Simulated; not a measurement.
# Calculated records

```
ScGaB in the AlB2 type: electron–phonon coupling and resistivity
1.0
     3.62956    0.00000    0.00000
    -1.81478    3.14329    0.00000
     0.00000    0.00000    3.72942
Sc B Ga
1 1 1
Direct
  0.00000 0.00000 0.00000
  0.33333 0.66667 0.50000
  0.66667 0.33333 0.50000
# method: DFT PBE, scalar-relativistic, plane waves, PAW; PAW set soft_1
# program: unnamed code
# settings of one run: cutoff 420 eV, 9×9×9 k-mesh, Methfessel-Paxton occupations, smearing width 0.2 eV, 12×12×12 scattering mesh, 3×3×3 q-mesh, PAW set soft 1
# cost: 9 runs, 18 min in all on 4 threads of Arm Neoverse V1, shared host (the runs of this entry)
# notes: The structure was built from a prototype and need not be the compound’s stable phase. The resistivity is not converged: the component that moves most changes by 71 % between the two finest meshes at 300 K. The structure is a hand-built model. In the run quoted no mode is imaginary at the wavevectors of the 3×3×3 mesh; wavevectors off that mesh are interpolated. Only scattering by harmonic phonons counts; impurities, grain boundaries and thermal expansion are left out. The structure was built by hand as an ordered model, and its stability against other phases was not tested.
# run: PBE, q 3×3×3, k 9×9×9, scattering 12×12×12
# coupling constant λ: 0.491
# log mean phonon energy ħω_log: 21.5 meV
# states at the Fermi level: 0.541 states/eV/spin/cell
# resistivity at 300 K: 21.8, 21.8, 33.9 μΩ cm (xx, yy, zz)
# Drude plasma energy: 4.92, 4.92, 4.46 eV (xx, yy, zz)
# resistivity times mean free path: 12.5, 12.5, 14.6 × 10⁻¹⁶ Ω m² (xx, yy, zz)
# Hall coefficient at 300 K: 5.4, 5.4, 8.8 (field along x, y, z) × 10⁻¹¹ m³/C
# change between its two finest scattering meshes: λ 10 %, resistivity at 300 K 71 %
# time of that run: 9.5 min
```

[Logs are printed without paths, hosts, clocks, repeated set-up lines and the standing remarks that a program may print on its own settings, such as how far it seeks lower states.]

[Hosts, paths, dates, database ids (printed as entryN), source tags and the programs' standing remarks are cut or masked in the printed files.]
